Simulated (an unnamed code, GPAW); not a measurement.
# Au3SeI (model structure): optical spectrum from first principles

Aim: the dielectric function of Au3SeI (model structure), and the optical constants that follow from it. The structure is a model built here, which may or may not match a known phase. It was built so: All Ag replaced by Au and S replaced by Se in the Pm-3m structure of Ag3SI. The cell is first relaxed with the unnamed code.

Program: GPAW 26.7.0. Level of theory: DFT, PBE, plane-wave PAW (GPAW data sets), scalar-relativistic, RPA, optical limit. Results are calculated unless marked as measured.

**1. The starting structure**

Symmetry: Pm-3m, No. 221, cubic system. The conventional cell has a = 4.812 Å, b = 4.812 Å, c = 4.812 Å, α = 90.00°, β = 90.00°, γ = 90.00°. Nearest to Au lie 2 Se at 2.41 Å and 4 I at 3.40 Å and 8 Au at 3.40 Å. I has 12 Au at 3.40 Å nearest. Se has 6 Au at 2.41 Å nearest. All Ag replaced by Au and S replaced by Se in the Pm-3m structure of Ag3SI. Farther neighbours and most contacts between anions are not listed.

**2. Relaxation**

The structure was built or cut out here, so it is relaxed before any spectrum is computed.

This step: DFT, PBE, plane-wave PAW, default files, scalar-relativistic, relaxation (unnamed code).

The input, input.yaml:

```yaml
crystal:
  lattice:
    - [4.81222091, 0.0, 0.0]
    - [0.0, 4.81222091, 0.0]
    - [0.0, 0.0, 4.81222091]
  atoms:
    - { symbol: Au, position: [0.5, 0.0, 0.5] }
    - { symbol: Au, position: [0.0, 0.5, 0.5] }
    - { symbol: Au, position: [0.5, 0.5, 0.0] }
    - { symbol: I, position: [0.0, 0.0, 0.0] }
    - { symbol: Se, position: [0.5, 0.5, 0.5] }
kpoints:
  mp_grid: { grid: [5, 5, 5] }
scf:
  occupations: { method: fermi_dirac, width: 0.05 }
hamiltonian:
  xc: pbe
output:
  forces: true
  stress: true
relax:
  f_tol: 0.02
  max_steps: 50
  cell: {}
```

Launch:

```bash
$ dft run input.yaml --threads 1 --pin off --max-ram 4096MiB --backend cpu --events-out ev --progress --plain --runs-dir out
```

Numbers of over 12 decimals in the logs are rounded to 6 here.

What it wrote:

```text
Engine: dft, x86_64-unknown-linux-gnu
Pseudopotentials: kind: paw
Pseudopotential: Au, paw, valence charge 19, recommended cutoff 420 eV (normal), Au.paw
Pseudopotential: I, paw, valence charge 17, recommended cutoff 420 eV (normal), I.paw
Pseudopotential: Se, paw, valence charge 16, recommended cutoff 420 eV (normal), Se.paw
Functional definition: PBE
  parameter kappa = 0.804
  parameter beta = 0.066725
  exchange = pbe_x(kappa = kappa, mu = beta*pi^2/3)
  correlation = pbe_c(beta = beta)
Crystal: 5 atoms, lattice volume = 111.439 Å³
Basis set: ecut = 420 eV, 2109 PW (Γ), exchange–correlation on 72×72×72 points (8 copies of the dense FFT grid, shifted against one another)
Bands: 54, of which v1, the nominal top of the filled ones, is band 45 counted from 1 (44 counted from 0)
Symmetry: 48 space group operations
Space group: Pm-3m (ITA 221), of the structure as read, at distance tolerance 4.8e-5 Å
k-points: 10 of 125
Non-local potential: Au, projectors of the file, l = 0: 3, l = 1: 2, l = 2: 2, l = 3: 1
Non-local potential: I, projectors of the file, l = 0: 2, l = 1: 2, l = 2: 2, l = 3: 2
Non-local potential: Se, projectors of the file, l = 0: 2, l = 1: 2, l = 2: 3, l = 3: 1
PAW form: soft (Blöchl's): semilocal exchange-correlation on the pseudo side does not see the compensation charge
PAW one-centre angular grid: Au, 590 points (default); XC on 64 Gauss nodes
PAW one-centre angular grid: I, 590 points (default); XC on 64 Gauss nodes
PAW one-centre angular grid: Se, 590 points (default); XC on 64 Gauss nodes
Initial density: superposition of atomic densities (neutral atoms: chi_scale 0, normalization atom), corrected by the library's trained network
Initial wavefunctions: pseudopotential atomic-orbital guess
Functional: x = pbe(κ = 0.804, μ = 0.219515), c = pbe(β = 0.066725)
SCF iter   1: F=—  HF=-52427.447952 eV  |F-HF|=—  |Δ(HF+E_count)|=         —  Δρ=5.35e-3  dr2=1.23e-1  ethr=1.77e-3  ⟨swp⟩=7.1  Hψ=2145  notcnv=0  defer=4
preconditioner: auto → LDOS  [insulator: Δε(μ)=0.564 eV  Ē_g=9.733 eV  σ=0.050 eV  W_gap=0.57  n_scr=32 (ndim 8)  ℏωp=23.9 eV  f_vac=0.010  D(μ)=2.86/eV (n_scr^D=18)  ε∞_Penn≈7.0  β→1.0]
SCF iter   2: F=—  HF=-52427.422016 eV  |F-HF|=—  |Δ(HF+E_count)|=   2.59e-2  Δρ=2.55e-3  dr2=1.76e-2  ethr=1.37e-4  ⟨swp⟩=2.5  Hψ=786  notcnv=0  defer=25
preconditioner: auto → Resta (q_TF=auto, 2.633 Å⁻¹)  ε∞=7.0  [insulator: Δε(μ)=0.523 eV  Ē_g=9.732 eV  σ=0.050 eV  W_gap=0.59  n_scr=32 (ndim 8)  ℏωp=23.9 eV  f_vac=0.009  D(μ)=2.91/eV (n_scr^D=18)  ε∞_Penn≈7.0  β→0.5]
SCF iter   3: F=—  HF=-52427.417416 eV  |F-HF|=—  |Δ(HF+E_count)|=   4.60e-3  Δρ=1.02e-3  dr2=1.14e-3  ethr=1.96e-5  ⟨swp⟩=2.0  Hψ=773  notcnv=0  defer=25
SCF iter   4: F=—  HF=-52427.417065 eV  |F-HF|=—  |Δ(HF+E_count)|=   3.51e-4  Δρ=3.37e-4  dr2=1.70e-4  ethr=1.26e-6  ⟨swp⟩=2.2  Hψ=887  notcnv=0  defer=25
SCF iter   5: F=—  HF=-52427.417033 eV  |F-HF|=—  |Δ(HF+E_count)|=   3.18e-5  Δρ=9.36e-5  dr2=7.84e-6  ethr=1.89e-7  ⟨swp⟩=2.0  Hψ=846  notcnv=0  defer=25
SCF iter   6: F=—  HF=-52427.417035 eV  |F-HF|=—  |Δ(HF+E_count)|=   2.00e-6  Δρ=2.95e-5  dr2=9.18e-7  ethr=8.71e-9  ⟨swp⟩=2.0  Hψ=846  notcnv=0  defer=25
SCF iter   7: F=-52427.417035 eV  HF=-52427.417035 eV  |F-HF|=3.26e-9  |Δ(HF+E_count)|=   1.79e-7  Δρ=7.23e-6  dr2=7.34e-8  ethr=1.11e-10  ⟨swp⟩=3.0  Hψ=2301  notcnv=0
SCF 1 converged in 7 iterations: F = -52427.417035 eV  dr2 = 7.34e-8
  greatest PAW one-centre occupation: 1.000 electrons in one spin orbital (limit 2), on the Au atom at site 2 (counted from 0), in its partial waves of l = 0
relax step   1: F+E_penalty+E_count = -52427.41703490 eV  Δ(F+E_penalty+E_count) = +0.000e0 eV  max|allowed force component| = 1.080e-28 eV/Å  Δτ_max = 0.0000 Å  P = +14.224 GPa  Ω = 111.439 Å³  (7 SCF iters, dr2 threshold 1.00e-7 eV, accepted)
Crystal: 5 atoms, lattice volume = 128.544 Å³
Basis set: ecut = 420 eV, 2517 PW (Γ), exchange–correlation on 72×72×72 points (8 copies of the dense FFT grid, shifted against one another)
Initial density: handed on by an earlier stage of this run
Initial wavefunctions: those handed on with the density
iter 1 solved again at ethr=1.06e-4 eV; its pass at ethr=3.10e-3 eV (dr2=9.51e-2 eV) is discarded
SCF iter   1: F=—  HF=-52428.188104 eV  |F-HF|=—  |Δ(HF+E_count)|=         —  Δρ=7.21e-3  dr2=9.78e-2  ethr=1.06e-4  ⟨swp⟩=2.4  Hψ=3443  notcnv=0
preconditioner: auto → LDOS  [metal: Δε(μ)=0.069 eV  Ē_g=8.948 eV  σ=0.050 eV  W_gap=0.32  n_scr=32 (ndim 8)  ℏωp=22.2 eV  f_vac=0.022  D(μ)=2.60/eV (n_scr^D=18)  β→1.0]
SCF iter   2: F=—  HF=-52428.168763 eV  |F-HF|=—  |Δ(HF+E_count)|=   1.93e-2  Δρ=4.64e-3  dr2=2.53e-2  ethr=1.06e-4  ⟨swp⟩=2.9  Hψ=995  notcnv=0
SCF iter   3: F=—  HF=-52428.161959 eV  |F-HF|=—  |Δ(HF+E_count)|=   6.80e-3  Δρ=1.39e-3  dr2=3.69e-3  ethr=2.81e-5  ⟨swp⟩=2.0  Hψ=1109  notcnv=0  defer=23
SCF iter   4: F=—  HF=-52428.161112 eV  |F-HF|=—  |Δ(HF+E_count)|=   8.47e-4  Δρ=3.74e-4  dr2=4.68e-4  ethr=4.10e-6  ⟨swp⟩=2.0  Hψ=662  notcnv=0  defer=23
SCF iter   5: F=—  HF=-52428.161001 eV  |F-HF|=—  |Δ(HF+E_count)|=   1.10e-4  Δρ=1.12e-4  dr2=3.80e-5  ethr=5.20e-7  ⟨swp⟩=2.0  Hψ=941  notcnv=0  defer=23
SCF iter   6: F=—  HF=-52428.160981 eV  |F-HF|=—  |Δ(HF+E_count)|=   2.08e-5  Δρ=3.07e-5  dr2=6.10e-7  ethr=4.22e-8  ⟨swp⟩=2.0  Hψ=894  notcnv=0  defer=23
SCF iter   7: F=-52428.160981 eV  HF=-52428.160981 eV  |F-HF|=3.51e-8  |Δ(HF+E_count)|=   3.32e-7  Δρ=5.30e-6  dr2=4.48e-8  ethr=5.56e-10  ⟨swp⟩=4.7  Hψ=2033  notcnv=0
SCF 2 converged in 7 iterations: F = -52428.160981 eV  dr2 = 4.48e-8
relax step   2: F+E_penalty+E_count = -52428.16098088 eV  Δ(F+E_penalty+E_count) = -7.439e-1 eV  max|allowed force component| = 2.041e-29 eV/Å  Δτ_max = 0.0000 Å  P = +1.549 GPa  Ω = 128.544 Å³  energy of the carried Pulay correction = -4.188e-3 eV  (7 SCF iters, dr2 threshold 5.00e-7 eV, accepted)
Crystal: 5 atoms, lattice volume = 130.999 Å³
Basis set: ecut = 420 eV, 2553 PW (Γ), exchange–correlation on 72×72×72 points (8 copies of the dense FFT grid, shifted against one another)
iter 1 solved again at ethr=1.45e-6 eV; its pass at ethr=3.10e-3 eV (dr2=1.30e-3 eV) is discarded
SCF iter   1: F=—  HF=-52428.176111 eV  |F-HF|=—  |Δ(HF+E_count)|=         —  Δρ=9.14e-4  dr2=1.54e-3  ethr=1.45e-6  ⟨swp⟩=3.0  Hψ=2952  notcnv=0
preconditioner: auto → LDOS  [metal: Δε(μ)=0.034 eV  Ē_g=8.786 eV  σ=0.050 eV  W_gap=0.17  n_scr=32 (ndim 8)  ℏωp=22.0 eV  f_vac=0.026  D(μ)=2.66/eV (n_scr^D=18)  β→1.0]
SCF iter   2: F=—  HF=-52428.175822 eV  |F-HF|=—  |Δ(HF+E_count)|=   2.88e-4  Δρ=6.07e-4  dr2=4.33e-4  ethr=1.45e-6  ⟨swp⟩=2.7  Hψ=960  notcnv=0
SCF iter   3: F=—  HF=-52428.175707 eV  |F-HF|=—  |Δ(HF+E_count)|=   1.16e-4  Δρ=1.73e-4  dr2=6.53e-5  ethr=4.81e-7  ⟨swp⟩=2.0  Hψ=968  notcnv=0
SCF iter   4: F=—  HF=-52428.175693 eV  |F-HF|=—  |Δ(HF+E_count)|=   1.44e-5  Δρ=4.75e-5  dr2=8.21e-6  ethr=7.25e-8  ⟨swp⟩=2.0  Hψ=688  notcnv=0
SCF iter   5: F=—  HF=-52428.175691 eV  |F-HF|=—  |Δ(HF+E_count)|=   1.61e-6  Δρ=1.25e-5  dr2=4.75e-7  ethr=5.56e-10  ⟨swp⟩=3.6  Hψ=2525  notcnv=0
SCF iter   6: F=-52428.175691 eV  HF=-52428.175691 eV  |F-HF|=1.02e-10  |Δ(HF+E_count)|=   4.06e-7  Δρ=3.68e-6  dr2=7.62e-9  ethr=5.28e-10  ⟨swp⟩=4.7  Hψ=1811  notcnv=0
SCF 3 converged in 6 iterations: F = -52428.175691 eV  dr2 = 7.62e-9
  greatest PAW one-centre occupation: 1.000 electrons in one spin orbital (limit 2), on the Au atom at site 1 (counted from 0), in its partial waves of l = 0
relax step   3: F+E_penalty+E_count = -52428.17569052 eV  Δ(F+E_penalty+E_count) = -1.471e-2 eV  max|allowed force component| = 1.338e-28 eV/Å  Δτ_max = 0.0000 Å  P = +0.464 GPa  Ω = 130.999 Å³  energy of the carried Pulay correction = -4.740e-3 eV  (6 SCF iters, dr2 threshold 5.00e-7 eV, accepted)
[...]
relax step   4: F+E_penalty+E_count = -52428.17706864 eV  Δ(F+E_penalty+E_count) = -1.378e-3 eV  max|allowed force component| = 9.908e-29 eV/Å  Δτ_max = 0.0000 Å  P = -0.011 GPa  Ω = 132.167 Å³  energy of the carried Pulay correction = -4.999e-3 eV  (5 SCF iters, dr2 threshold 5.00e-7 eV, accepted)
Initial wavefunctions: pseudopotential atomic-orbital guess (no wavefunctions were taken with the density)
iter 1 solved again at ethr=5.28e-7 eV; its pass at ethr=3.10e-3 eV (dr2=4.75e-4 eV) is discarded
SCF iter   1: F=—  HF=-52428.128562 eV  |F-HF|=—  |Δ(HF+E_count)|=         —  Δρ=1.97e-3  dr2=1.75e-4  ethr=5.28e-7  ⟨swp⟩=3.0  Hψ=3331  notcnv=0
preconditioner: auto → LDOS  [metal: Δε(μ)=0.062 eV  Ē_g=8.735 eV  σ=0.050 eV  W_gap=0.29  n_scr=32 (ndim 8)  ℏωp=21.9 eV  f_vac=0.030  D(μ)=2.62/eV (n_scr^D=18)  β→1.0]
SCF iter   2: F=—  HF=-52428.180907 eV  |F-HF|=—  |Δ(HF+E_count)|=   5.23e-2  Δρ=2.02e-4  dr2=8.09e-5  ethr=1.94e-7  ⟨swp⟩=2.2  Hψ=798  notcnv=0
SCF iter   3: F=—  HF=-52428.180828 eV  |F-HF|=—  |Δ(HF+E_count)|=   7.97e-5  Δρ=9.63e-5  dr2=5.85e-6  ethr=8.98e-8  ⟨swp⟩=2.0  Hψ=761  notcnv=0
SCF iter   4: F=—  HF=-52428.180866 eV  |F-HF|=—  |Δ(HF+E_count)|=   3.85e-5  Δρ=3.06e-5  dr2=1.47e-6  ethr=6.50e-9  ⟨swp⟩=2.0  Hψ=957  notcnv=0
SCF iter   5: F=—  HF=-52428.180869 eV  |F-HF|=—  |Δ(HF+E_count)|=   3.26e-6  Δρ=1.08e-5  dr2=2.22e-7  ethr=1.63e-9  ⟨swp⟩=2.0  Hψ=755  notcnv=0
SCF iter   6: F=—  HF=-52428.180870 eV  |F-HF|=—  |Δ(HF+E_count)|=   4.05e-7  Δρ=3.39e-6  dr2=2.28e-8  ethr=2.47e-10  ⟨swp⟩=2.0  Hψ=872  notcnv=0
SCF iter   7: F=—  HF=-52428.180870 eV  |F-HF|=—  |Δ(HF+E_count)|=   1.07e-8  Δρ=1.03e-6  dr2=3.70e-9  ethr=2.53e-11  ⟨swp⟩=2.0  Hψ=872  notcnv=0
SCF iter   8: F=—  HF=-52428.180870 eV  |F-HF|=—  |Δ(HF+E_count)|=  6.11e-10  Δρ=2.31e-7  dr2=1.20e-10  ethr=4.11e-12  ⟨swp⟩=2.0  Hψ=842  notcnv=0
SCF iter   9: F=-52428.180870 eV  HF=-52428.180870 eV  |F-HF|=1.46e-11  |Δ(HF+E_count)|=    0.00e0  Δρ=4.51e-8  dr2=1.85e-12  ethr=1.00e-12  ⟨swp⟩=4.6  Hψ=1728  notcnv=0
SCF 5 converged in 9 iterations: F = -52428.180870 eV  dr2 = 1.85e-12
relax step   5: F+E_penalty+E_count = -52428.18086983 eV  Δ(F+E_penalty+E_count) = -3.801e-3 eV  max|allowed force component| = 4.397e-29 eV/Å  Δτ_max = 0.0000 Å  P = -0.008 GPa  Ω = 132.167 Å³  stress off target by 7.59e-3 GPa  SCF on the basis re-selected at this cell (its energy is not comparable with the rows above)  (9 SCF iters)
basis re-selected at this cell: Δ(F+E_penalty+E_count) = -3.801e-3 eV, ΔP = +0.004 GPa vs the last step (what re-selecting the basis moved, of the pressure what is left beyond the Pulay correction that the steps carried, after the strain that the cell walked since its last selection, with what the two solves' SCF thresholds leave and, on support functions, any second-order correction that the steps lacked; it is no m [...]
SCF converged after 9 iterations
Free energy (F): -52428.180870 eV
Harris-Foulkes:  -52428.180870 eV  (|F-HF|=1.46e-11)
Internal energy: -52428.159245 eV  (E = F + TS)
E sigma→0 (E₀):  -52428.170057 eV
Entropy (-TS):   -0.021625 eV (-4.325 meV/atom)
Fermi energy:    10.357555 eV
--- Per-component energies (eV) ---
  E_band       = -1806.523250
  E_kinetic    = 2122.922878
  E_local      = -11979.191387  (includes V_loc(G=0)·N_el)
  E_nonlocal   = -457.618575
  E_hartree    = 5421.496328
  E_xc         = -911.320840
  E_vxc        = -1045.435864  (∫ρ·V_xc dr)
  E_paw        = -35852.497109  (= ΣΔE_a)
  E_vpaw       = -1290.196509  (= ΣTr[D̂ρ^β])
  E_aug_tail   = 0.003630  (compensation charges beyond the density's cutoff)
  E_ewald      = -10771.954170
  E_smearing   = -0.021625  (= −TS)
  E_closure    = 0.000000  (closes the sum)
  Σ components = -52428.180870   (vs F -52428.180870, Δ=0.00e0)
--- Forces (eV/Å), atoms counted from 1 ---
  atom   1  Au     0.00000000     0.00000000    -0.00000000
  atom   2  Au    -0.00000000     0.00000000     0.00000000
  atom   3  Au    -0.00000000     0.00000000    -0.00000000
  atom   4  I     -0.00000000    -0.00000000     0.00000000
  atom   5  Se    -0.00000000    -0.00000000     0.00000000
  max |Σ_I F_I| component: 1.17e-28 eV/Å
--- Stress (GPa, compression-positive) ---
       -0.007587       0.000000       0.000000
        0.000000      -0.007587       0.000000
        0.000000       0.000000      -0.007587
  P = ⅓ Tr σ = -0.0076 GPa (-0.076 kbar)
--- Relaxed structure (4 steps of the walk, 4 accepted, 1 SCFs on fresh bases) ---
  F+E_penalty+E_count = -52428.18086983 eV   max|allowed force component| = 4.397e-29 eV/Å   (the final SCF, on the basis selected at the relaxed cell)
  cell:  # Å, volume = 132.1666 Å³
    - [5.093784, 0, 0]
    - [0, 5.093784, 0.0]
    - [0, 0.0, 5.093784]
  atoms:
    - { symbol: Au, position: [0.500000, 0, 0.500000] }
    - { symbol: Au, position: [0, 0.500000, 0.500000] }
    - { symbol: Au, position: [0.500000, 0.500000, 0] }
    - { symbol: I, position: [0, 0, 0] }
    - { symbol: Se, position: [0.500000, 0.500000, 0.500000] }
```

Elapsed: 17 s, on 1 thread of Intel Xeon Platinum 8559C (Emerald Rapids), shared host; peak memory 0.48 GiB.

Relaxation path:

| step | energy less that of the first step (eV) | largest force component (eV/Å) | pressure (GPa) | volume (Å³) |
| --- | --- | --- | --- | --- |
| 1 | 0.0000 | 0.0000 | 14.22 | 111.44 |
| 2 | -0.7439 | 0.0000 | 1.55 | 128.54 |
| 3 | -0.7587 | 0.0000 | 0.46 | 131.00 |
| 4 | -0.7600 | 0.0000 | -0.01 | 132.17 |
| 5* | -0.7638 | 0.0000 | -0.01 | 132.17 |

Relaxation steps marked * repeat the geometry before them on a plane-wave basis chosen anew for their cell, so energy and pressure can jump there.

The run keeps the 48 symmetry operations that it works with, so distortions that break them were not tested.

| conventional cell, symmetrised | before | after | change |
| --- | --- | --- | --- |
| a (Å) | 4.812 | 5.094 | +5.9 % |
| b (Å) | 4.812 | 5.094 | +5.9 % |
| c (Å) | 4.812 | 5.094 | +5.9 % |
| volume (Å³/atom) | 22.29 | 26.43 | +18.6 % |

The relaxed structure:

```cif
data_structure
_symmetry_space_group_name_H-M 'P 1'
_symmetry_Int_Tables_number 1
_cell_length_a 5.0938
_cell_length_b 5.0938
_cell_length_c 5.0938
_cell_angle_alpha 90.000
_cell_angle_beta 90.000
_cell_angle_gamma 90.000
_cell_volume 132.17
loop_
_atom_site_label
_atom_site_type_symbol
_atom_site_fract_x
_atom_site_fract_y
_atom_site_fract_z
_atom_site_occupancy
Au1 Au 0.50000 0.00000 0.50000 1
Au2 Au 0.00000 0.50000 0.50000 1
Au3 Au 0.50000 0.50000 0.00000 1
I4 I 0.00000 0.00000 0.00000 1
Se5 Se 0.50000 0.50000 0.50000 1
```

The relaxation ends with a pressure of -0.01 GPa.

(Continued in part 2 of 3.)

[Machine, clock and banner lines and Python warnings are left out of the logs.]

[Logs are printed without paths, hosts, clocks, repeated set-up lines and the standing remarks that a program may print on its own settings, such as how far it seeks lower states.]

[Hosts, paths, dates, database ids (printed as entryN), source tags and the programs' standing remarks are cut or masked in the printed files.]
